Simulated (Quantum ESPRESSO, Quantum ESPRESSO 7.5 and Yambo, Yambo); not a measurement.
# Gap slopes of InF3 (R-3c) from G0W0 (hydrostatic strain)

Does LDA give the same change of gap under hydrostatic strain as G0W0? The case is InF3 (R-3c).

Main program and level: Quantum ESPRESSO 7.5 and Yambo 5.3.0; LDA and many-body steps on it, plane waves.

**1. Set-up**

The structure is trigonal, space group R-3c (No. 167). The conventional cell has a = 5.204 Å, b = 5.204 Å, c = 14.723 Å, α = 90.00°, β = 90.00°, γ = 120.00°. Nearest to In lie 6 F at 2.08 Å. Nearest to F lie 2 In at 2.08 Å. Farther neighbours and most contacts between anions are not listed.

The cell and positions are those that the Materials Project relaxed with its own functionals (PBE, PBE+U or r2SCAN), before strain.

**2. Ground state**

This step: Quantum ESPRESSO 7.5; DFT, LDA, plane waves, norm-conserving pseudopotentials.

The ground-state density comes first.

The input, pw.in:

```
&control
  calculation = 'scf'
  prefix = 'x'
  outdir = 'o'
  pseudo_dir = 'pseudo'
  tprnfor = .true.
  tstress = .true.
/
&system
  ibrav = 0
  nat = 8
  ntyp = 2
  ecutwfc = 80.0
  nbnd = 50
  force_symmorphic = .true.
/
&electrons
  conv_thr = 1e-10
  electron_maxstep = 80
  mixing_beta = 0.5
/
ATOMIC_SPECIES
  In 114.82 In.upf
  F 18.998 F.upf
CELL_PARAMETERS angstrom
  2.6021411829 1.5023469124 4.9075061345
  -2.6021411829 1.5023469124 4.9075061345
  0.0000000000 -3.0046938249 4.9075061345
ATOMIC_POSITIONS crystal
  In 0.5000000000 0.5000000000 0.5000000000
  In 0.0000000000 0.0000000000 0.0000000000
  F 0.3957092200 0.7500000000 0.1042907800
  F 0.7500000000 0.1042907800 0.3957092200
  F 0.8957092200 0.6042907800 0.2500000000
  F 0.2500000000 0.8957092200 0.6042907800
  F 0.6042907800 0.2500000000 0.8957092200
  F 0.1042907800 0.3957092200 0.7500000000
K_POINTS automatic
  6 6 6 0 0 0
```

Run with:

```bash
$ OMP_NUM_THREADS=1 mpirun -n 8 pw.x -nk 8 -in pw.in > pw.out
```

The log of the run:

```text
Program PWSCF v.7.5 starts

     This program is part of the open-source Quantum ESPRESSO suite
     for quantum simulation of materials; please cite
         "P. Giannozzi et al., J. Phys.:Condens. Matter 21 395502 (2009);
         "P. Giannozzi et al., J. Phys.:Condens. Matter 29 465901 (2017);
         "P. Giannozzi et al., J. Chem. Phys. 152 154105 (2020);
     in publications or presentations arising from this work. More details at
     Message from routine setup:
[...]
total   stress  (Ry/bohr**3)                   (kbar)     P=      -43.40
  -0.00028485  -0.00000000   0.00000000          -41.90       -0.00        0.00
   0.00000000  -0.00028485  -0.00000000            0.00      -41.90       -0.00
  -0.00000000  -0.00000000  -0.00031529           -0.00       -0.00      -46.38

     XML data file, charge density, pseudopotentials, collected wavefunctions

=------------------------------------------------------------------------------=
   JOB DONE.
=------------------------------------------------------------------------------=
[key lines of the parts left out:]
!    total energy              =   -1092.75449672 Ry
convergence has been achieved in  10 iterations
```

Elapsed: 38 s, on 8 MPI ranks of Arm Neoverse V2, shared host; peak memory 1.3 GiB.

Numbers from this step:

* total energy: -14867.6823 eV
* gap: 4.009 eV
* k of the valence top: 0, -0.5, -0.5
* k of the conduction bottom: 0, 0, 0
* least direct gap: 4.042 eV
* pressure: -4.34 GPa

The gap is indirect, with the least direct gap 0.03 eV higher.

With these pseudopotential files and this cutoff the stress is not reliable, so the pressure is no result.

**3. Empty states on the mesh, 4×4×4 mesh, 163 bands**

The sums over transitions need many empty states on a uniform mesh; this step solves for them.

Edit pw.in of step 2 so:

```diff
@@ -1,3 +1,3 @@
 &control
-  calculation = 'scf'
+  calculation = 'nscf'
   prefix = 'x'
@@ -5,4 +5,2 @@
   pseudo_dir = 'pseudo'
-  tprnfor = .true.
-  tstress = .true.
 /
@@ -13,3 +11,3 @@
   ecutwfc = 80.0
-  nbnd = 50
+  nbnd = 163
   force_symmorphic = .true.
@@ -17,5 +15,6 @@
 &electrons
-  conv_thr = 1e-10
+  conv_thr = 1e-9
   electron_maxstep = 80
-  mixing_beta = 0.5
+  diago_full_acc = .true.
+  diago_thr_init = 5e-6
 /
@@ -38,2 +37,2 @@
 K_POINTS automatic
-  6 6 6 0 0 0
+  4 4 4 0 0 0
```

Run with:

```bash
$ OMP_NUM_THREADS=1 mpirun -n 8 pw.x -nk 4 -in pw.in > pw.out
```

The log of the run:

```text
[banner, memory and clock lines left out]
Program PWSCF v.7.5 starts

     Atomic positions and unit cell read from directory:
     o/x.save/

     Message from routine setup:
     using ibrav=0 with symmetry is DISCOURAGED, use correct ibrav instead

     bravais-lattice index     =            0
     lattice parameter (alat)  =      10.8740  a.u.
     unit-cell volume          =     776.8010 (a.u.)^3
     number of atoms/cell      =            8
     number of atomic types    =            2
     number of electrons       =        84.00
[...]
[... 9 further rows ...]
[...]
61.5939  61.8607  62.1179

          k = 0.0000 0.6384-0.1954 (  9372 PWs)   bands (ev):

  -108.5499-108.5499 -67.1691 -67.1691 -67.1691 -67.1691 -67.1509 -67.1509
[...]
30.5619  30.5619  31.6013  31.6013  32.9200  32.9200  33.4591  33.4591
     [... 9 further rows ...]
    59.1595  59.1595  60.6624  60.6624  61.0688  61.0688  61.3517  61.3517
    61.7355  61.7355  62.3289

          k =-0.2764-0.1596 0.1954 (  9370 PWs)   bands (ev):

     [... further k-points ...]

     highest occupied, lowest unoccupied level (ev):     2.3935    6.4029

     XML data file, pseudopotentials, collected wavefunctions
```

It took 26 s on 8 MPI ranks; peak memory 0.99 GiB.

This step gave:

| Item | Value |
| --- | --- |
| gap | 4.009 eV |
| k of the valence top | 0, -0.5, -0.5 |
| k of the conduction bottom | 0, 0, 0 |
| least direct gap | 4.042 eV |
| k points computed | 14 |
| lowest point of the top converged band, above the valence top | 59.5144 eV |

On this mesh the gap is 4.009 eV.

**4. Conversion and set-up**

This step: Yambo 5.3.0; conversion and set-up on LDA, plane waves, norm-conserving pseudopotentials.

The states are converted to the many-body program's format and the q mesh is built.

Run with:

```bash
$ (cd o/x.save; p2y > p2y.log; mv SAVE ../..); yambo > setup.log
```

The log of the run:

```text
 Yambo, version 5.3.0

 [02] CORE Variables Setup
 =========================

  [02.01] Unit cells
  ==================

  Cell kind             :  Unknown
  Atoms in the cell     :  In  F
  number of In atoms    :  2
  number of F  atoms    :   6

  List of atomic masses
  Mass of In    :  114.8200
  Mass of F     :  18.99800

  List of atomic coordinates    : [cc]
  In1       :   0.0000     -0.94486E-10   13.911      order 1
  In2       :  0.000000  0.000000  0.000000  order 2
  F1       :  -1.74217   2.66053  11.59230  order 3
[...]
Q [ 1]         [rlu]:  0.000000  0.000000  0.000000
 Q [ 2]         [rlu]: -0.34882E-16 -0.34882E-16  0.25000
 Q [ 3]         [rlu]:  0.49282E-16  0.49282E-16 -0.50000
[...]
Q [ 8]         [rlu]:  0.250000  0.250000  0.250000
 Q [ 9]         [rlu]:  0.250000  0.250000  0.500000
 Q [10]         [rlu]:  0.250000  0.250000 -0.250000
 Q [11]         [rlu]:  0.250000  0.500000  0.500000
 Q [12]         [rlu]:  0.250000  0.500000  0.750000
 Q [13]         [rlu]: -0.500000 -0.500000 -0.500000
 Q [14]         [rlu]: -0.25000     -0.16429E-15 -0.50000

  [03.01] X indexes
  =================

   [03.01.01] Sigma indexes
   ========================

 [06] Game Over & Game summary
```

**5. G0W0, strain +0 %**

G0W0 replaces the xc potential by the self-energy, built once from these orbitals. Only a window of levels is corrected, while the sums run over the empty bands that the input names.

This step: G0W0 on LDA, plane waves, norm-conserving pseudopotentials.

The input, gw1.in:

```
HF_and_locXC
gw0
dyson
ppa
em1d
rim_cut
RandQpts= 1000000
RandGvec= 1 RL
EXXRLvcs= 80 Ry
VXCRLvcs= 320 Ry
Chimod= "HARTREE"
% BndsRnXp
 1 | 163 |
%
NGsBlkXp= 9 Ry
% LongDrXp
 1 | 1 | 1 |
%
% GbndRnge
 1 | 163 |
%
DysSolver= "n"
ExtendOut
PPAPntXp= 27.21138 eV
% QPkrange
 7 | 7 | 41 | 44 |
 1 | 1 | 41 | 44 |
%
```

Run with:

```bash
$ OMP_NUM_THREADS=2 mpirun -n 4 yambo -F gw1.in -J gw1 -C gw1 > gw1.log
```

The log of the run:

```text
 Yambo, version 5.3.0

 [02] CORE Variables Setup
 =========================

  [... cell, symmetries and grids as in the set-up ...]

  [02.05] Energies & Occupations
  ==============================

  [X] === General ===
  [X] Electronic Temperature                        :  0.000000  0.000000 [eV K]
  [X] Bosonic    Temperature                        :  0.000000  0.000000 [eV K]
  [X] Finite Temperature mode                       : no
  [X] El. density                                   :  0.72974E+24 [cm-3]
  [X] Fermi Level                                   :  2.393526 [eV]

  [X] === Gaps and Widths ===
  [X] Conduction Band Min                           :  4.009337 [eV]
  [X] Valence Band Max                              :  0.000000 [eV]
  [X] Filled Bands                                  :   42
  [X] Empty Bands                                   :   43  163
  [X] Direct Gap                                    :  4.041771 [eV]
  [X] Direct Gap localized at k                     :  1
  [X] Indirect Gap                                  :  4.009337 [eV]
  [X] Indirect Gap between kpts                     :   7   1
  [X] Last valence band width                       :  0.129179 [eV]
  [X] 1st conduction band width                     :  3.087632 [eV]

 [03] Transferred momenta grid and indexing
 ==========================================

 IBZ Q-points                                      :  14
 BZ  Q-points                                      :   64

 K/Q-points units:
 rlu = crystal or reduced units; cc = cartesian coordinates; iku = interal k-units

 Q [ 1]         [rlu]:  0.000000  0.000000  0.000000
 Q [ 2]         [rlu]: -0.34882E-16 -0.34882E-16  0.25000
 Q [ 3]         [rlu]:  0.49282E-16  0.49282E-16 -0.50000
[...]
Q [ 8]         [rlu]:  0.250000  0.250000  0.250000
 Q [ 9]         [rlu]:  0.250000  0.250000  0.500000
 Q [10]         [rlu]:  0.250000  0.250000 -0.250000
 Q [11]         [rlu]:  0.250000  0.500000  0.500000
 Q [12]         [rlu]:  0.250000  0.500000  0.750000
 Q [13]         [rlu]: -0.500000 -0.500000 -0.500000
 Q [14]         [rlu]: -0.25000     -0.16429E-15 -0.50000

 [04] Coloumb potential Random Integration (RIM)
 ===============================================

  [04.01] RIM initialization
  ==========================

  * Diagonal components only detected *

  8 x (sBL volume)        :  0.039915 [a.u.]
  sBZ random points       :  1000000
  Points outside the sBZ  :   7988742
  RL volume               :  0.319323 [a.u.]
  Integrated volume       :  0.319773 [a.u.]

  [04.02] RIM integrals
  =====================

  Gamma point sphere radius             :  0.061991 [a.u.]
  Points outside the sphere             :   799652
  [Int_sBZ(q=0) 1/q^2]*(Vol_sBZ)^(-1/3) =:  7.753065
                                 should be <:  7.795600

  Summary of Coulomb integrals for non-metallic bands |Q|[au] RIM/Bare

[...]
Global Gauge                                     : length
  X matrix size                                    :   375
  X band range                                     :    1  163
  X e/h energy range                               : -1.000000 -1.000000 [eV]
  X Time ordering                                  : R
  X Hxc Kernel                                     : HARTREE
  X Drude frequency                                :  0.000000  0.000000
  X poles                                          :  100.0000 [o/o]
  RL vectors in the sum                            :  11327
  [r,Vnl] included                                 : yes
  Field direction                                  :  0.577350E-5  0.577350E-5  0.577350E-5
  BZ energy Double Grid                            : no
  BZ energy DbGd points                            : 0
  BZ Q point size factor                           : -1.000000
  X Optical Averaged directions                    : none

 [07] Local Exchange-Correlation + Non-Local Fock
 ================================================

 [VXC] Plane waves :   74873
 [EXS] Plane waves :   9339

 QP @ state[ 1 ] K range:  1  1
 QP @ state[ 1 ] b range:   41   44
 QP @ state[ 2 ] K range:   7   7
 QP @ state[ 2 ] b range:   41   44

 [xc] Functional : Slater exchange(X)+Perdew & Wang(C)
 [xc] LIBXC used to calculate xc functional
  PP Number of Atomic Species                      :  2
  NLCC RL compoments                               :   74873
  PP Number of Atomic Species                      :  2
  NLCC RL compoments                               :   74873

 [xc] E_xc :  -59.69011 [Ha]
      E_xc :  -119.3802 [Ry]

  Local XC kind (lXC) : Slater exchange(X)+Perdew & Wang(C)
  Non-Local XC kind (nlXC) : Hartree-Fock

  Corrections @ K [1] :  [eV]
 <41|nlXC|41> = -30.71635 -0.14795E-16 <41|lXC|41> = -22.75054  0.18882E-15
 <42|nlXC|42> = -30.71636 -0.17805E-16 <42|lXC|42> = -22.75055  0.47204E-16
 <43|nlXC|43> = -10.34925  0.97115E-18 <43|lXC|43> = -15.00344  0.18886E-15
[...]
Corrections @ K [7] :  [eV]
[...]
<43|nlXC|43> = -12.86166  0.26573E-18 <43|lXC|43> = -18.19567 -0.47160E-16
 <44|nlXC|44> = -13.06258 -0.27922E-18 <44|lXC|44> = -19.12037 -0.18884E-15

 [08] Dyson equation: Newton solver
 ==================================

  [08.01] G0W0 (W PPA)
  ====================

  [  GW  ] Bands range     :    1  163
  [GW/PPA] G damping       :  0.100000 [eV]

  QP @ state[ 1 ] K range:  1  1
  QP @ state[ 1 ] b range:   41   44
  QP @ state[ 2 ] K range:   7   7
  QP @ state[ 2 ] b range:   41   44

   Sc/G bands                                       :    1  163
   Sc/G damping                                     :  0.100000 ev
   Sc bands terminator                              : no
   Sx RL components                                 :   9339

   QP @ state[ 1 ] K range                          :  1  1
   QP @ state[ 1 ] b range                          :   41   44
   QP @ state[ 2 ] K range                          :   7   7
   QP @ state[ 2 ] b range                          :   41   44
   GF energies kind                                 : Slater exchange(X)+Perdew & Wang(C)
   GF WF`s kind                                     : Slater exchange(X)+Perdew & Wang(C)
   Xs energies kind                                 : Slater exchange(X)+Perdew & Wang(C)
   Xs WF`s kind                                     : Slater exchange(X)+Perdew & Wang(C)

 [11] Game Over & Game summary
```

This step gave:

| Property | Result |
| --- | --- |
| G0W0 gap on the points computed | 7.683 eV |
| starting gap on the mesh | 4.009 eV |
| k of the valence top | 0, -0.5, -0.5 |
| k of the conduction bottom | 0, 0, 0 |
| least direct G0W0 gap on the computed points | 7.748 eV |
| Z at the valence top | 0.8056 |
| Z at the conduction bottom | 0.8677 |

The gap on the mesh goes from 4.01 eV to 7.68 eV, a correction of +3.67 eV.

**6. G0W0, strain -1 %**

The cell differs from the one that the last finished run ended in (a 5.754 → 5.697 Å, b 5.754 → 5.697 Å, c 5.754 → 5.697 Å).

gw2.in, as its differences from gw1.in of step 5:

```diff
@@ -14,3 +14,3 @@
 %
-NGsBlkXp= 9 Ry
+NGsBlkXp= 375 RL
 % LongDrXp
```

Run with:

```bash
$ OMP_NUM_THREADS=2 mpirun -n 4 yambo -F gw2.in -J gw2 -C gw2 > gw2.log
```

The log of the run:

```text
 Yambo, version 5.3.0

 [02] CORE Variables Setup
 =========================

  [... cell, symmetries and grids as in the set-up ...]

  [02.05] Energies & Occupations
  ==============================

  [X] === General ===
  [X] Electronic Temperature                        :  0.000000  0.000000 [eV K]
  [X] Bosonic    Temperature                        :  0.000000  0.000000 [eV K]
  [X] Finite Temperature mode                       : no
  [X] El. density                                   :  0.75207E+24 [cm-3]
[...]
Sx RL components                                 :   9111

   QP @ state[ 1 ] K range                          :  1  1
   QP @ state[ 1 ] b range                          :   41   44
   QP @ state[ 2 ] K range                          :   7   7
   QP @ state[ 2 ] b range                          :   41   44
   GF energies kind                                 : Slater exchange(X)+Perdew & Wang(C)
   GF WF`s kind                                     : Slater exchange(X)+Perdew & Wang(C)
   Xs energies kind                                 : Slater exchange(X)+Perdew & Wang(C)
   Xs WF`s kind                                     : Slater exchange(X)+Perdew & Wang(C)

 [11] Game Over & Game summary
```

This step gave:

- G0W0 gap on the points computed: 7.858 eV
- starting gap on the mesh: 4.227 eV
- k of the valence top: 0, -0.5, -0.5
- k of the conduction bottom: 0, 0, 0
- least direct G0W0 gap on the computed points: 7.971 eV

The gap on the mesh goes from 4.23 eV to 7.86 eV, a correction of +3.63 eV.

Ground state, empty states and screening of this cell were made anew, as for the first cell; those steps are not shown. 

[end of part 1 of 2]

[Paths, hosts, dates, memory and timing lines, banners, echoed tables and standing remarks are left out of the program output.]

[Logs are printed without paths, hosts, clocks, repeated set-up lines and the standing remarks that a program may print on its own settings, such as how far it seeks lower states.]

[Runs of the session that timed out or met a known fault of the program may be left out.]

[Hosts, paths, dates, database ids (printed as entryN), source tags and the programs' standing remarks are cut or masked in the printed files.]
